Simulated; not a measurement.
# Simulated STM of Rh(531), part 2 of 3

Aim: Tersoff-Hamann images and vacuum spectra of Rh(531).

Plane-wave DFT, PBE, built-in PAW (the session's first sound run).

So far, work function, upper face (eV): step 2 (relaxing the slab) 4.53.

## 3. Images and spectra

This step: plane-wave DFT, PBE, built-in PAW; Tersoff-Hamann images.

In the Tersoff-Hamann model the current follows the density of the states between the Fermi level and the bias, at the tip's place. That density is a faint tail, so the mesh is dense, empty bands are added and converged tightly, and narrow windows give the spectrum.

Contents of input.yaml:

```yaml
crystal:
  lattice:
    - [4.65403051, 0.0, 0.0]
    - [-0.77567175, 4.58893597, 0.0]
    - [0.0, 0.0, 23.4231723359]
  atoms:
    - { symbol: Rh, position: [0.77142857, 0.62857143, 0.3628885054] }
    - { symbol: Rh, position: [0.02857143, 0.17142857, 0.3903108043] }
    - { symbol: Rh, position: [0.28571429, 0.71428571, 0.4177331032] }
    - { symbol: Rh, position: [0.5415044434, 0.2505453915, 0.4411363] }
    - { symbol: Rh, position: [0.798567792, 0.794987455, 0.4693520875] }
    - { symbol: Rh, position: [0.0573227815, 0.3408365022, 0.4983968514] }
    - { symbol: Rh, position: [0.3173344782, 0.8887651957, 0.5264813997] }
    - { symbol: Rh, position: [0.5757891403, 0.4346655793, 0.5547091637] }
    - { symbol: Rh, position: [0.8292168652, 0.9698182878, 0.5812658976] }
    - { symbol: Rh, position: [0.0894353374, 0.513474373, 0.6062175337] }
    - { symbol: Rh, position: [0.3418107666, 0.0552181631, 0.6309400311] }
kpoints:
  mp_grid: { grid: [14, 14, 1] }
hamiltonian:
  xc: pbe
scf:
  occupations: { method: fermi_dirac, width: 0.05 }
  convergence: { dr2_threshold: 1.0e-09 }
  n_extra_bands: 23
efield:
  axis: 3
  dipole_correction: true
  ramp_position: 0.97
  ramp_width: 0.06
output:
  band_densities:
    - { e_range: [-0.05, 0] }
    - { e_range: [-0.4, 0] }
    - { e_range: [-1.2, 0] }
    - { e_range: [0, 0.05] }
    - { e_range: [0, 0.4] }
    - { e_range: [0, 1.2] }
    - { e_range: [-2.0, -1.8] }
    - { e_range: [-1.8, -1.6] }
    - { e_range: [-1.6, -1.4] }
    - { e_range: [-1.4, -1.2] }
    - { e_range: [-1.2, -1.0] }
    - { e_range: [-1.0, -0.8] }
    - { e_range: [-0.8, -0.6] }
    - { e_range: [-0.6, -0.4] }
    - { e_range: [-0.4, -0.2] }
    - { e_range: [-0.2, 0.0] }
    - { e_range: [0.0, 0.2] }
    - { e_range: [0.2, 0.4] }
    - { e_range: [0.4, 0.6] }
    - { e_range: [0.6, 0.8] }
    - { e_range: [0.8, 1.0] }
    - { e_range: [1.0, 1.2] }
    - { e_range: [1.2, 1.4] }
    - { e_range: [1.4, 1.6] }
    - { e_range: [1.6, 1.8] }
    - { e_range: [1.8, 2.0] }
  band_residual_tolerance: 0.0001
  dos: { projected: true, e_range: [-5, 4] }
  write_potential: true
  write_density: true
  volumetric_format: npy
```

Launch:

```bash
$ dft run input.yaml --threads 4 --pin off --max-ram 6144MiB --backend cpu --events-out ev --progress --plain --runs-dir out
```

Numbers of over 12 decimals in the logs are rounded to 6 here.

The log of the run:

```text
[...]
Crystal: 11 atoms, lattice volume = 500.250 Å³
Basis set: ecut = 420 eV, 9759 PW (Γ)
Bands: 117, of which v1, the nominal top of the filled ones, is band 94 counted from 1 (93 counted from 0)
Symmetry: 1 space group operations
[...]
k-points: 100 of 196 (time reversal used)
[...]
SCF iter   1: F=—  HF=-70425.086909 eV  |F-HF|=—  |Δ(HF+E_count)|=         —  Δρ=7.84e-3  dr2=3.82e-1  ethr=1.77e-3  p=-0.009 e·Å  D=-3.21e-3 V/Å  ΔV_dip=0.08 eV  dr2_dipole=6.04e-3  V_vac-E_F(+/−)=4.47/4.39 eV  ⟨swp⟩=8.5  Hψ=54741  notcnv=0  defer=430
[...]
SCF iter  11: F=-70425.069076 eV  HF=-70425.069076 eV  |F-HF|=1.50e-9  |Δ(HF+E_count)|=   2.85e-9  Δρ=2.68e-7  dr2=4.58e-10  ethr=1.00e-12  p=-0.008 e·Å  D=-2.96e-3 V/Å  ΔV_dip=0.07 eV  dr2_dipole=2.52e-14  V_vac-E_F(+/−)=4.52/4.45 eV  ⟨swp⟩=20.8  Hψ=43972  notcnv=0
SCF 1 converged in 11 iterations: F = -70425.069076 eV  dr2 = 4.58e-10
[...]
NSCF: frozen V_eff on 2 k-points
efield: sawtooth ramp at fractional position 0.9700 (kept from the solve that this one continues, or follows in the run), width 0.0600; the density the first Hamiltonian is built on has a dipole p = -0.008 e·Å; the dipole correction subtracts the counter field D = -2.96e-3 V/Å, which shifts the + side's vacuum level by +0.07 eV against the − side's; the planar-averaged density in the ramp window peaks in size at 3.9e-6 e/Å³
WARN: The output density's exchange-correlation potential varies sharply where the density is thin. Do not read a vacuum level from v_tot or v_xc, or from such a field of the output density. On a cell that repeats whose density bears no net charge and no dipole along the vacuum's axis use v_es (v_loc + v_h of the components); under efield.dipole_correction with no amplitude use v_es + v_field, which holds any externa [...]
SCF converged after 11 iterations
Free energy (F): -70425.069076 eV
[...]
Internal energy: -70424.910861 eV  (E = F + TS)
E sigma→0 (E₀):  -70424.989969 eV
Entropy (-TS):   -0.158215 eV (-14.383 meV/atom)
Fermi energy:    3.622270 eV
Dipole field:    D = -0.002960 V/Å  (p = -0.008182 e·Å, saw-weighted, corrected)
Work function:   Φ+ = 4.5206 eV   Φ− = 4.4512 eV
[...]
--- Band table (eV; the first three rows and the last of 100) ---
  k-point 0: bands = [... 90 lower, 3.1913, 3.2453, 3.3338, 3.5142, 3.6295, 3.7832, 3.8769, 3.9670, ... 19 higher]
  k-point 1: bands = [... 90 lower, 3.1276, 3.2114, 3.4304, 3.5437, 3.6487, 3.7600, 3.8718, 3.9191, ... 19 higher]
  k-point 2: bands = [... 90 lower, 3.1282, 3.2625, 3.4693, 3.5367, 3.7034, 3.8073, 3.8620, 3.9399, ... 19 higher]
  k-point 99: bands = [... 90 lower, 3.6832, 3.7709, 3.8776, 3.9359, 3.9506, 3.9754, 4.0490, 4.1188, ... 19 higher]
--- Band densities, each state counted as filled ---
  window                                       electrons  max residual (eV)  cut levels
  e_range: [-0.05, 0]                           0.775510             4.4e-6           0
  e_range: [-0.4, 0]                            7.775510             4.4e-6           0
  e_range: [-1.2, 0]                           22.132653             4.4e-6           0
  e_range: [0, 0.05]                            0.887755             9.3e-6           0
  e_range: [0, 0.4]                             9.153061             3.5e-5           0
  e_range: [0, 1.2]                            18.285714             4.9e-5           0
  e_range: [-2, -1.8]                           3.765306             2.6e-6           0
  e_range: [-1.8, -1.6]                         3.561224             2.7e-6           0
  e_range: [-1.6, -1.4]                         3.224490             2.6e-6           0
  e_range: [-1.4, -1.2]                         3.591837             2.7e-6           0
  e_range: [-1.2, -1]                           3.632653             2.6e-6           0
  e_range: [-1, -0.8]                           3.530612             2.7e-6           0
  e_range: [-0.8, -0.6]                         3.928571             2.7e-6           0
  e_range: [-0.6, -0.4]                         3.265306             2.6e-6           0
  e_range: [-0.4, -0.2]                         4.214286             2.7e-6           0
  e_range: [-0.2, 0]                            3.561224             4.4e-6           0
  e_range: [0, 0.2]                             4.500000             2.5e-5           0
  e_range: [0.2, 0.4]                           4.653061             3.5e-5           0
  e_range: [0.4, 0.6]                           3.448980             4.8e-5           0
  e_range: [0.6, 0.8]                           3.714286             4.9e-5           0
  e_range: [0.8, 1]                             1.336735             4.0e-5           0
  e_range: [1, 1.2]                             0.632653             3.3e-5           0
  e_range: [1.2, 1.4]                           0.673469             3.3e-5           0
  e_range: [1.4, 1.6]                           0.459184             2.3e-5           0
  e_range: [1.6, 1.8]                           0.418367             2.2e-5           0
  e_range: [1.8, 2]                             0.795918             3.2e-5           0
```

The job ended after 5.6 min (4 threads of Arm Neoverse V1, shared host; peak memory 5.5 GiB).

In the SCF lines HF is the Harris–Foulkes energy and dr2 the Hartree energy of the density residual, in eV; the loop may stop once dr2 is under the threshold and the program's other checks hold. Hψ counts applications of the Hamiltonian.

This step gave:

```
energy at zero smearing        : -70424.9900 eV
work function, upper face      : 4.521 eV
work function, lower face      : 4.451 eV
dipole along the normal        : -0.008182 e·Å
decay constant at -0.05 V      : 1.209 Å⁻¹
decay constant at -0.4 V       : 1.204 Å⁻¹
decay constant at -1.2 V       : 1.222 Å⁻¹
decay constant at +0.05 V      : 1.192 Å⁻¹
decay constant at +0.4 V       : 1.101 Å⁻¹
decay constant at +1.2 V       : 1.076 Å⁻¹
step between the vacuum levels : 0.06933 eV
```

Tip height over the top atom over a1 and a2. Constant current at the density 1.730e-04 e/Å^3, sample bias +0.4 V.

Ten even steps from '0' (2.56 Å) to '9' (3.30 Å):
```
5678999876532123
4678888765421123
4567777654210013
4566666543100012
4556655431000013
4555554321000123
4555554321000123
4555555432111233
4556665543322234
4566777665433334
5667788776543334
5678888887643334
5678999987654334
5689999987654334
5789999987653334
5689999987643224
```
Columns: a1 from 0 to 0.938; rows upwards: a2 from 0 to 0.938.

Tip height over the top atom over a1 and a2. Constant current at the density 4.292e-04 e/Å^3, sample bias +1.2 V.

Ten even steps from '_' (2.56 Å) to '@' (3.31 Å):
```
++**##%%@@@@@@%%##**++--::::--==
++**##%%%%%%%%##**++==::::..::--
==++**########**++==--......::--
==++++********++==--..______..::
--==++++++++++==--..________..::
--====++++====--::..________..::
--============--::..______....::
--======++======--::........::::
--==++++++++++++==----::::::::--
====++************++==--::::::--
==++**############**++==--------
==++**##%%%%%%%%%%##**++==------
++**##%%@@@@@@@@%%##**++==----==
++**%%%%@@@@@@@@%%%%**++==----==
++##%%@@@@@@@@@@%%##**++==----==
++##%%@@@@@@@@@@%%##**==------==
```
Columns: a1 from 0 to 0.938; rows upwards: a2 from 0 to 0.938.

Tip height over the top atom over a1 and a2. Constant current at the density 2.258e-07 e/Å^3, sample bias -0.05 V.

Values in Å, 16 rows by 16 columns:
```
4.53 4.59 4.63 4.67 4.68 4.68 4.67 4.63 4.59 4.53 4.46 4.41 4.37 4.37 4.41 4.46
4.55 4.60 4.65 4.68 4.69 4.69 4.67 4.63 4.59 4.53 4.47 4.41 4.38 4.39 4.42 4.48
4.55 4.61 4.65 4.67 4.68 4.68 4.66 4.62 4.58 4.52 4.46 4.41 4.39 4.40 4.44 4.49
4.55 4.60 4.64 4.66 4.67 4.66 4.64 4.60 4.56 4.50 4.45 4.40 4.38 4.40 4.44 4.49
4.54 4.58 4.62 4.64 4.64 4.63 4.61 4.58 4.53 4.48 4.43 4.39 4.38 4.39 4.43 4.48
4.51 4.56 4.59 4.61 4.61 4.60 4.58 4.54 4.50 4.45 4.41 4.37 4.37 4.38 4.42 4.47
4.49 4.53 4.56 4.57 4.58 4.57 4.55 4.51 4.47 4.42 4.38 4.36 4.35 4.37 4.40 4.44
4.46 4.50 4.52 4.54 4.55 4.54 4.52 4.48 4.44 4.40 4.36 4.34 4.33 4.34 4.38 4.42
4.43 4.47 4.50 4.51 4.52 4.51 4.50 4.47 4.43 4.39 4.35 4.32 4.31 4.32 4.35 4.39
4.41 4.45 4.48 4.50 4.51 4.51 4.49 4.46 4.43 4.38 4.34 4.31 4.30 4.30 4.33 4.36
4.39 4.44 4.47 4.50 4.51 4.51 4.50 4.47 4.44 4.39 4.35 4.31 4.29 4.29 4.31 4.35
4.39 4.44 4.49 4.52 4.54 4.54 4.53 4.50 4.46 4.41 4.36 4.32 4.29 4.28 4.30 4.34
4.41 4.47 4.51 4.55 4.57 4.57 4.56 4.53 4.49 4.44 4.38 4.33 4.29 4.28 4.30 4.35
4.44 4.50 4.55 4.58 4.60 4.61 4.59 4.57 4.52 4.47 4.41 4.35 4.31 4.30 4.32 4.38
4.47 4.53 4.58 4.62 4.64 4.64 4.63 4.60 4.55 4.50 4.43 4.37 4.33 4.32 4.35 4.41
4.50 4.56 4.61 4.65 4.67 4.67 4.65 4.62 4.57 4.52 4.45 4.39 4.35 4.35 4.38 4.44
```
Columns: a1 from 0 to 0.938; rows upwards: a2 from 0 to 0.938.

Tip height over the top atom over a1 and a2. Constant current at the density 5.038e-06 e/Å^3, sample bias -1.2 V.

Ten even steps from '_' (4.35 Å) to '@' (4.62 Å):
```
**##%%@@@@@@@@%%##**++==------++
**##%%@@@@@@@@%%##**==--------==
**##%%@@@@@@%%%%**++==::::::--==
++**##%%%%%%%%##++==--::....::==
++**####%%####**==--::..__..::--
==++**######**++--::..______..--
==++********++==--..________..::
--++++****++++==::..________..::
--==++****++++==--..________..::
==++++******++==--::..____....::
==++**********++==--::......::--
==++**########**++==--::::::::--
++**####%%%%####**++==--::::--==
++**##%%%%%%%%####**==--------==
**##%%@@@@@@@@%%##**++==------==
**##%%@@@@@@@@%%##**++==----==++
```
Columns: a1 from 0 to 0.938; rows upwards: a2 from 0 to 0.938.

Density over a1 and a2. Constant height 4.5 Å over the top atom, sample bias +0.05 V.

Ten even steps from '_' (1.79 × 1e-7 e/Å³) to '@' (3.93 × 1e-7 e/Å³):
```
==**%%@@@@@@%%##++--::..__....--
==**##%%%%%%##**==--..______..::
==++**######**++--::..______..::
--++********++==::..________..::
--==++****++==--::..________..::
--==++++++====--....________..::
--====++++==--::....________..::
--====++++==----::..________..::
--==++++++++==--::....____....::
--==++++**++++==--::..........::
==++********++++--::::......::::
==++**######**++==--::......::--
==**##%%%%%%##**++==::::....::--
==**##%%@@@@%%##++==--::....::--
==**%%@@@@@@%%##**==::......::--
==**%%@@@@@@%%##++==::......::--
```
Columns: a1 from 0 to 0.938; rows upwards: a2 from 0 to 0.938.

Table of local density of states 4 A over the top atom by energy, zero at the Fermi level; values in e/(Å³ eV):

```csv
energy (eV),mean over the cell,over Rh (atom 11)
-1.90,2.6e-6,3.1e-6
-1.70,4.3e-6,5.6e-6
-1.50,5.0e-6,7.4e-6
-1.30,9.3e-6,1.3e-5
-1.10,8.9e-6,1.2e-5
-0.90,1.1e-5,1.5e-5
-0.70,1.4e-5,1.8e-5
-0.50,1.3e-5,1.7e-5
-0.30,2.0e-5,2.9e-5
-0.10,1.9e-5,3.1e-5
-0.03,1.5e-5,2.3e-5
0.03,1.8e-5,2.7e-5
0.10,3.5e-5,5.2e-5
0.30,6.2e-5,1.0e-4
0.50,5.5e-5,9.8e-5
0.70,4.4e-5,7.2e-5
0.90,3.5e-5,5.6e-5
1.10,2.4e-5,3.8e-5
1.30,3.5e-5,5.4e-5
1.50,2.5e-5,3.5e-5
1.70,2.2e-5,3.2e-5
1.90,2.3e-4,2.9e-4
```

States from -1.2 to 0 eV. The planar mean of the window's density by height over the top atom:

```csv
height over the top atom (Å),planar mean of the window's density (e/Å³)
1.50,0.00757
1.75,0.00410
2.00,0.00222
2.25,0.00120
2.50,6.6e-4
2.75,3.6e-4
3.00,2.0e-4
3.25,1.1e-4
3.50,5.8e-5
3.75,3.2e-5
4.00,1.7e-5
4.25,9.3e-6
4.50,5.0e-6
4.75,2.7e-6
5.00,1.5e-6
5.25,8.0e-7
5.50,4.3e-7
5.75,2.4e-7
6.00,1.3e-7
6.25,7.0e-8
6.50,3.8e-8
6.75,2.1e-8
7.00,1.1e-8
```

Projected DOS per atom over height of the atomic layer and energy from the Fermi level. Layers: Rh Rh Rh Rh Rh Rh Rh Rh Rh Rh Rh from below.

Ten even steps from '_' (0.16 states/eV) to '@' (2.82 states/eV), each cell a mean:
```
______________________
______________________
______________________
______________________
______________________
______________________
______________________
..::::::::::::::::::::
**++**++******++++++**
####++**++**++**++####
@@**==**----==**==**%%
%%++++==========++++##
##****--======--******
****==----==----==****
@@**++++------++++**%%
%%**++++++++==++++**##
++**##++**##++++******
++++++++======++++++++
==**++++======**++**++
::======------======::
..--++++++==++++++--..
..::++++##%%##++==--..
```
Columns: height of the atomic layer (Å) from 8.5 to 14.8 (not evenly spaced); rows upwards: energy from the Fermi level (eV) from -4.97 to 3.92.

Band density in the cb plane at fractional x = 0.057, with atoms of Rh within 0.2 Å of it.

Ten steps, logarithmic in the rise over the least value, from '0' (0.00 × 1e-2 Å⁻³) to '9' (4.32 × 1e-2 Å⁻³), each cell a mean:
```
00000000011223443212221112232222221100000000
00000000012222122222222222222112221000000000
00000000012222123221222222123322221000000000
00000000012232223321111211235653221000000000
00000000011222223321222211467875321000000000
00000000001122122212465531589987421000000000
00000000001122232114788852369876421000000000
00000000001234565225899863257754321000000000
00000000012357897424899862124322210000000000
00000000012468999623567641122111110000000000
00000000012357898521233311232222211000000000
00000000011245775311211112343223221000000000
```
Columns run along c (16.0 Å, from fractional 0.16 to 0.84 of the cell), rows up along b (4.7 Å). Atoms in or near the plane, at fractional coordinates: Rh at (0.39, 0.17), Rh at (0.50, 0.34), Rh at (0.61, 0.51).

Band density in the cb plane at fractional x = 0.057, with atoms of Rh within 0.2 Å of it.

Ten steps, logarithmic in the rise over the least value, from '0' (0.00 Å⁻³) to '9' (0.44 Å⁻³), each cell a mean:
```
00000000011223333212222222332223321100000000
00000000012221112222222222221112221000000000
00000000012222112222222221122322211000000000
00000000012332223321111111245653211000000000
00000000012222123321122211478975321000000000
00000000011221122212345421589986421000000000
00000000001122333213678742378886421000000000
00000000001234665325789862257764311000000000
00000000011357887424688752134432210000000000
00000000012368999622566531122222111000000000
00000000012357998621233211332222221000000000
00000000011235775311111112343222321000000000
```
Columns run along c (16.0 Å, from fractional 0.16 to 0.84 of the cell), rows up along b (4.7 Å). Atoms in or near the plane, at fractional coordinates: Rh at (0.39, 0.17), Rh at (0.50, 0.34), Rh at (0.61, 0.51).

Band density in the cb plane at fractional x = 0.057, with atoms of Rh within 0.2 Å of it.

Ten steps, logarithmic in the rise over the least value, from '0' (0.0 Å⁻³) to '9' (1.1 Å⁻³), each cell a mean:
```
00000000011223433222222223332223321000000000
00000000011222122233322333322122221000000000
00000000012232223333222332222332211000000000
00000000012333233432212211245664311000000000
00000000012222223432223212477986321000000000
00000000011222222222456532589986421000000000
00000000011223333224778742478886421000000000
00000000011245665325799753357764321000000000
00000000012357887524688863234433211000000000
00000000012368999632576542222222211000000000
00000000011357988631233222333222221000000000
00000000011246775421122122343333321000000000
```
Columns run along c (16.0 Å, from fractional 0.16 to 0.84 of the cell), rows up along b (4.7 Å). Atoms in or near the plane, at fractional coordinates: Rh at (0.39, 0.17), Rh at (0.50, 0.34), Rh at (0.61, 0.51).

By hand: a state at energy E under a flat barrier decays with κ = 0.512 √(barrier in eV) Å⁻¹. For the window at +0.05 V the mean barrier is 4.52 − (+0.03) = 4.50 eV, so κ = 1.09 Å⁻¹ for states at the zone centre; the fit gives 1.19 Å⁻¹. It is larger, as for states with momentum along the surface, which decay faster.

Over the biases and setpoints the corrugation runs from 0.28 to 0.77 Å.

(Continued in part 3 of 3.)

[Logs are printed without paths, hosts, clocks, repeated set-up lines and the standing remarks that a program may print on its own settings, such as how far it seeks lower states.]

[Hosts, paths, dates, database ids (printed as entryN), source tags and the programs' standing remarks are cut or masked in the printed files.]
